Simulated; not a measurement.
**Quasiparticle gap of PtSeS (1T monolayer)**

Wanted: the gap of PtSeS (1T monolayer) with a many-body correction, and the time that it takes.

Program: an electronic-structure code. Level of theory: LDA, then G0W0 on it, plane waves, PAW. Results are calculated unless marked as measured.

Report form: the programs' logs are mostly left out.

**1. The structure**

The cell holds 3 atoms: 1 Pt, 1 S and 1 Se. Cell: a = 3.593 Å, b = 3.593 Å, c = 28.200 Å, α = 90.0°, β = 90.0°, γ = 120.0°. Vacuum lies along c.

The structure was relaxed with LDA. The runs that relaxed it are not among those shown. Spin-orbit coupling is left out unless a step names it. The Coulomb interaction is cut off across the vacuum.

The logs state that the PAW files were generated under PBE.

**2. Bands along the symmetry lines**

Levels along a band path and on the mesh show where this functional puts the band edges.

This step: DFT, LDA, plane waves, PAW; PAW set soft_1.

input.yaml

```yaml
crystal:
  lattice:
    - [3.5927882683, 0.0, 0.0]
    - [-1.7963941341, 3.1114459108, 0.0]
    - [0.0, 0.0, 28.2]
  atoms:
    - { symbol: Pt, position: [0.0, 0.0, 0.5023654273] }
    - { symbol: S, position: [0.3333333333, 0.6666666667, 0.5443988322] }
    - { symbol: Se, position: [0.6666666667, 0.3333333333, 0.4556011678] }
  periodic: [true, true, false]
kpoints:
  mp_grid: { grid: [6, 6, 1] }
  band_path:
    path:
      - [0, 0, 0]
      - [0.5, 0, 0]
      - [0.3333333333333, 0.3333333333333, 0]
      - [0, 0, 0]
    npoints: 10
hamiltonian:
  xc: lda
  pseudopotentials: { kind: paw, paw: { folder: soft_1 }, xc_functional: pbe }
scf:
  occupations: { method: fermi_dirac, width: 0.02 }
  n_extra_bands: 5
output:
  eigenvalues: true
  write_density: true
  write_potential: true
  elf: true
  volumetric_format: npy
```

Started as:

```console
dft run input.yaml --threads 4 --pin off --max-ram 17510MiB --backend cpu --events-out ev --progress --plain --runs-dir out
```

It took 4.8 s on 4 threads of Arm Neoverse V2, shared host; peak memory 0.56 GiB.

Numbers from this step:

```
filled bands                    : 20
gap                             : 1.503 eV
valence top at                  : k = (0.133, 0.133, 0.000)
conduction bottom at            : k = (0.250, 0.000, 0.000)
least direct gap                : 1.631 eV
cell height                     : 28.20 Å
thickness between outer atoms   : 2.504 Å
ionisation potential (top face) : 6.514 eV
electron affinity (top face)    : 5.011 eV
```

Over mesh and path the gap is 1.503 eV, from k = (0.133, 0.133, 0.000) to k = (0.250, 0.000, 0.000). The least direct gap found is 1.631 eV, at k = (0.200, 0.000, 0.000). On the 6×6×1 mesh alone the same run gives 1.684 eV, so that mesh misses an edge of LDA: 1.684 − 1.503 = +0.181 eV. The program's warnings for this run: xc potential rough in thin density.

The electronic bands at the labelled points (eV, zero at the top of the highest nominally filled band):

```csv
point,band 17,band 18,band 19,band 20,band 21,band 22,band 23,band 24
Γ,-1.25,-0.66,-0.17,-0.17,3.21,3.21,4.81,5.55
halfway,-2.29,-0.65,-0.44,-0.20,1.50,2.73,5.75,6.22
M,-2.43,-2.04,-2.01,-1.44,2.65,2.93,4.98,6.26
halfway,-2.63,-2.34,-1.35,-0.88,2.03,2.50,5.78,7.44
K,-2.86,-2.32,-1.08,-0.79,1.67,2.18,6.46,8.39
halfway,-2.34,-0.95,-0.71,-0.02,1.83,2.01,6.36,6.73
Γ,-1.25,-0.66,-0.17,-0.17,3.21,3.21,4.81,5.55
```

Valence density in the ca plane at fractional y = 0.000, with atoms of Pt within 0.2 Å of it. It is the smooth field of the valence electrons, not physical close to the nuclei.

Ten steps, logarithmic in the rise over the least value, from '0' (0 e/Å³) to '9' (11 e/Å³), each cell a mean:
```
00000000000000000001247998631000000000000000
00000000000000000001235676421100000000000000
00000000000000000012233343322100000000000000
00000000000000000112332222332110000000000000
00000000000000000112332222332210000000000000
00000000000000000012233333322110000000000000
00000000000000000011234554321100000000000000
00000000000000000001236888531000000000000000
00000000000000000001247999731000000000000000
```
Columns run along c (16.0 Å, from fractional 0.20 to 0.76 of the cell), rows up along a (3.6 Å). Atoms in or near the plane, at fractional coordinates: Pt at (0.50, 0.00).

Electrostatic potential energy in the ca plane at fractional y = 0.000, with atoms of Pt within 0.2 Å of it. With pseudopotentials it is smooth inside the atoms' cores, unlike the true potential.

Values in eV, 5 rows by 16 columns, each cell a mean:
```
  0   0   0   0  -1  -1 -11 -46 -25  -1   0   0   0   0   0   0
  0   0   0   0  -1  -3  -7 -12  -7  -3   0   0   0   0   0   0
  0   0   0   0  -1  -4 -10  -4  -7  -4   0   0   0   0   0   0
  0   0   0   0  -1  -2  -7 -22 -10  -2   0   0   0   0   0   0
  0   0   0   0  -1  -1 -14 -49 -29  -1   0   0   0   0   0   0
```
Columns run along c (16.0 Å, from fractional 0.24 to 0.81 of the cell; values clipped at the 3rd and 97th percentile), rows up along a (3.6 Å). Atoms in or near the plane, at fractional coordinates: Pt at (0.50, 0.00).

**3. G0W0 on the 6×6×1 mesh**

G0W0 replaces the xc potential by a self-energy built once from the orbitals of the start. Levels are corrected in the window of bands that the input names, at points of the mesh.

This step: G0W0 on LDA, plane waves, PAW; PAW set soft_1.

input.yaml, the sections that differ from step 2:

```yaml
kpoints:
  mp_grid: { grid: [6, 6, 1] }
scf:
  occupations: { method: fixed }
  convergence: { dr2_threshold: 1.0e-10 }
gw:
  n_empty_bands: 375
  ecut_chi: 65.0
  qp_bands: [v2, c2]
  qp_kpoints: band_edges
  screening: { model: contour_deformation }
# crystal, hamiltonian: as in step 2
# output: removed
```

The job ended after 2.9 min (4 threads; peak memory 3.5 GiB).

Numbers from this step:

```
bands summed                                    : 395
plane waves in the screening matrix             : 391
q-points in the mesh                            : 36
G0W0 gap over the corrected points              : 2.644 eV
k of the valence top                            : 0.1667, 0.1667, 0
k of the conduction bottom                      : 0.3333, 0.3333, 0
starting gap on the mesh                        : 1.684 eV
Z at the valence top                            : 0.7090
Z at the conduction bottom                      : 0.7182
least direct G0W0 gap over the corrected points : 2.792 eV
```

Over 6 of 7 irreducible mesh points the G0W0 gap is 2.644 eV, from k = (0.167, 0.167, 0.000) to k = (0.333, 0.333, 0.000). The LDA gap of this run on the mesh is 1.684 eV. The two states that bound the G0W0 gap lie that far apart at the start, so the correction of the gap is 2.644 − 1.684 = +0.960 eV.

Labels follow the order of the start: v1 is the top filled band, c1 the lowest empty one; levels that stay degenerate share a row, the window can cut a multiplet, doubted levels are not marked in this list, bands outside the window were not corrected, and the list may be a part of the corrected levels. Levels before and after the correction, in eV, zero at the valence-band top of each column:

```
           conduction bottom  valence top
Kohn-Sham               1.68         0.00
     G0W0               2.64         0.00
```

```csv
,level,occupation,energy (eV)
Kohn-Sham,(0.167 0.167 0) v2,2,-0.697
Kohn-Sham,(0.167 0.167 0) v1,2,0.000
Kohn-Sham,(0.167 0.167 0) c1,0,1.850
Kohn-Sham,(0.167 0.167 0) c2,0,2.023
Kohn-Sham,(0.333 0.333 0) v2,2,-1.059
Kohn-Sham,(0.333 0.333 0) v1,2,-0.772
Kohn-Sham,(0.333 0.333 0) c1,0,1.684
Kohn-Sham,(0.333 0.333 0) c2,0,2.201
G0W0,(0.167 0.167 0) v2,2,-0.688
G0W0,(0.167 0.167 0) v1,2,0.000
G0W0,(0.167 0.167 0) c1,0,2.808
G0W0,(0.167 0.167 0) c2,0,3.015
G0W0,(0.333 0.333 0) v2,2,-1.055
G0W0,(0.333 0.333 0) v1,2,-0.771
G0W0,(0.333 0.333 0) c1,0,2.644
G0W0,(0.333 0.333 0) c2,0,3.202
```

The parts of the quasiparticle energy for the two states that bound the G0W0 gap, in eV on the run's own scale (QP = start + Σx + Σc − Vxc, with Σc at the quasiparticle energy):

```
             edge                      k  band   start       Σx      Σc      Vxc      Z      QP
      valence top  (0.167, 0.167, 0.000)    20  −6.178  −20.297   2.084  −18.082  0.709  −6.310
conduction bottom  (0.333, 0.333, 0.000)    21  −4.494  −15.810  −2.969  −19.607  0.718  −3.666
```

**4. Spin-orbit coupling in LDA**

This run has two-component orbitals with spin-orbit coupling.

This step: DFT, LDA with spin-orbit coupling, plane waves, PAW; PAW set soft_1.

input.yaml

```yaml
crystal:
  lattice:
    - [3.5927882683, 0.0, 0.0]
    - [-1.7963941341, 3.1114459108, 0.0]
    - [0.0, 0.0, 28.2]
  atoms:
    - { symbol: Pt, position: [0.0, 0.0, 0.5023654273] }
    - { symbol: S, position: [0.3333333333, 0.6666666667, 0.5443988322] }
    - { symbol: Se, position: [0.6666666667, 0.3333333333, 0.4556011678] }
  periodic: [true, true, false]
kpoints:
  mp_grid: { grid: [6, 6, 1] }
  band_path:
    path:
      - [0.0, 0.0, 0.0]
      - [0.5, 0.0, 0.0]
      - [0.3333333333, 0.3333333333, 0.0]
      - [0.1333333333, 0.1333333333, 0.0]
      - [0.25, 0.0, 0.0]
      - [0.2, 0.0, 0.0]
    npoints: 1
hamiltonian:
  xc: lda
  pseudopotentials: { kind: paw_fr, paw: { folder: soft_1 }, xc_functional: pbe }
scf:
  occupations: { method: fixed }
  n_extra_bands: 10
magnetization:
  noncollinear: true
  spin_orbit: true
output:
  eigenvalues: true
```

Run time: 16 s. Hardware: 4 threads; peak memory 1.4 GiB.

Numbers from this step:

* gap: 1.352 eV
* valence top at: k = (0.133, 0.133, 0.000)
* conduction bottom at: k = (0.250, 0.000, 0.000)
* least direct gap: 1.499 eV
* cell height: 28.20 Å
* thickness between outer atoms: 2.504 Å
* ionisation potential (top face): 6.370 eV
* electron affinity (top face): 5.017 eV

Over mesh and listed points the gap is 1.352 eV, from k = (0.133, 0.133, 0.000) to k = (0.250, 0.000, 0.000). The least direct gap found is 1.499 eV, at k = (0.200, 0.000, 0.000). On the 6×6×1 mesh alone the same run gives 1.563 eV, so that mesh misses an edge of LDA+SOC: 1.563 − 1.352 = +0.211 eV. LDA+SOC against LDA: 1.352 − 1.503 = −0.151 eV, with the same mesh, set of files (read in its fully relativistic form for the spin-orbit run) and cutoff, and both edges at the same k points. The spin-orbit run sees mesh and listed points alone, so its gap is an upper bound: the coupling can move an edge off these points, the more so as this crystal has no centre of inversion, and the change over the zone, its sign included where it is small, is not known.

**5. Side by side**

Each gap is the least one over the points named; times are wall times on shared hosts, not benchmarks. A G0W0 time includes the run's own self-consistent start. Runs with listed points see these and the mesh alone, so an edge that moves elsewhere is missed. Rows marked * are further runs, not shown as steps, whose inputs differ from the G0W0 step on the same start in the columns given; solver thresholds can differ too.

```csv
level,mesh,"files, cutoff","bands summed, screening",points,gap (eV),valence top,conduction bottom,least direct gap (eV),time
LDA,6×6×1,"soft_1 PAW, 420 eV",-,mesh and path,1.503,"(0.133, 0.133, 0.000)","(0.250, 0.000, 0.000)",1.631,4.8 s
LDA+SOC,6×6×1,"soft_1 PAW, 420 eV",-,mesh and listed points,1.352,"(0.133, 0.133, 0.000)","(0.250, 0.000, 0.000)",1.499,16 s
G0W0@LDA*,6×6×1,"soft_1 PAW, 420 eV","174, 36 eV",6 of 7 irreducible mesh points,2.600,"(0.167, 0.167, 0.000)","(0.333, 0.333, 0.000)",2.759,38 s
G0W0@LDA,6×6×1,"soft_1 PAW, 420 eV","395, 65 eV",6 of 7 irreducible mesh points,2.644,"(0.167, 0.167, 0.000)","(0.333, 0.333, 0.000)",2.792,2.9 min
```

**6. What came out**

```
LDA gap over mesh and path                       : 1.503 eV, from k = (0.133, 0.133, 0.000) to k = (0.250, 0.000, 0.000)
G0W0@LDA gap over 6 of 7 irreducible mesh points : 2.644 eV, from k = (0.167, 0.167, 0.000) to k = (0.333, 0.333, 0.000)
LDA+SOC gap over mesh and listed points          : 1.352 eV
GW settings                                      : 6×6×1 mesh, 375 empty bands, screening to 65 eV, PAW set soft_1 files
known limits                                     : finite bands, screening cutoff and k mesh; no spin-orbit coupling in G0W0; no spin polarisation; screening cutoff under 40 eV in some runs
```

What this shows: Over 6 of 7 irreducible mesh points the G0W0 gap is 2.644 eV, from k = (0.167, 0.167, 0.000) to k = (0.333, 0.333, 0.000). The LDA gap of this run on the mesh is 1.684 eV. The two states that bound the G0W0 gap lie that far apart at the start, so the correction of the gap is 2.644 − 1.684 = +0.960 eV. The valence state moves by −6.310 − (−6.178) = −0.132 eV and the conduction state by −3.666 − (−4.494) = +0.828 eV, on the run's own scale; with 174 bands the edge states move by +0.139 and +1.055 eV, so the split between the edges depends on the bands and cutoff. Over mesh and path, LDA puts the valence top at k = (0.133, 0.133, 0.000) and conduction bottom at k = (0.250, 0.000, 0.000), where no G0W0 correction was computed. The G0W0 gap over the whole zone is therefore not known from this run; at its settings it can only be equal to or under the 2.644 eV found, and no correction is carried over from another point. For the start itself the gap is 1.503 eV over mesh and path and 1.684 eV on the mesh of the G0W0 run. From 174 bands and 36 eV to 395 bands and 65 eV the gap moves by 2.644 − 2.600 = +0.044 eV; bands and screening cutoff rise together, so their parts are not told apart. Two runs can't test a law of convergence, so the limit is not known. LDA+SOC against LDA: 1.352 − 1.503 = −0.151 eV, with the same mesh, set of files (read in its fully relativistic form for the spin-orbit run) and cutoff, and both edges at the same k points. The spin-orbit run sees mesh and listed points alone, so its gap is an upper bound: the coupling can move an edge off these points, the more so as this crystal has no centre of inversion, and the change over the zone, its sign included where it is small, is not known. What spin-orbit coupling does to the G0W0 levels was not computed, so no sum with the G0W0 gap is formed. The G0W0 runs are scalar-relativistic. The runs have no spin polarisation, and the cell holds Pt; whether a magnetic state lies lower is not shown here. Where d states form a band edge, one-shot GW is known to depend on its start; the orbital character of the edges was not analysed here. No pair of G0W0 runs that differ in the mesh alone is shown (6×6×1 is a supercell whose nearest images lie 22 Å apart), so the error from the mesh is not known here. G0W0 is shown with one set of atomic data (soft_1 PAW), so the error from the files is not known here. A screening cutoff under 40 eV is crude: G0W0@LDA with 174 bands at 36 eV.

[Paths, hosts, dates, memory and timing lines, banners, echoed tables and standing remarks are left out of the program output.]

[Logs are printed without paths, hosts, clocks, repeated set-up lines and the standing remarks that a program may print on its own settings, such as how far it seeks lower states.]

[Runs of the session that timed out or met a known fault of the program may be left out.]

[Cells called generated may have been cut or substituted from an entry of the Crystallography Open Database or the Materials Project.]

[Hosts, paths, dates, database ids (printed as entryN), source tags and the programs' standing remarks are cut or masked in the printed files.]
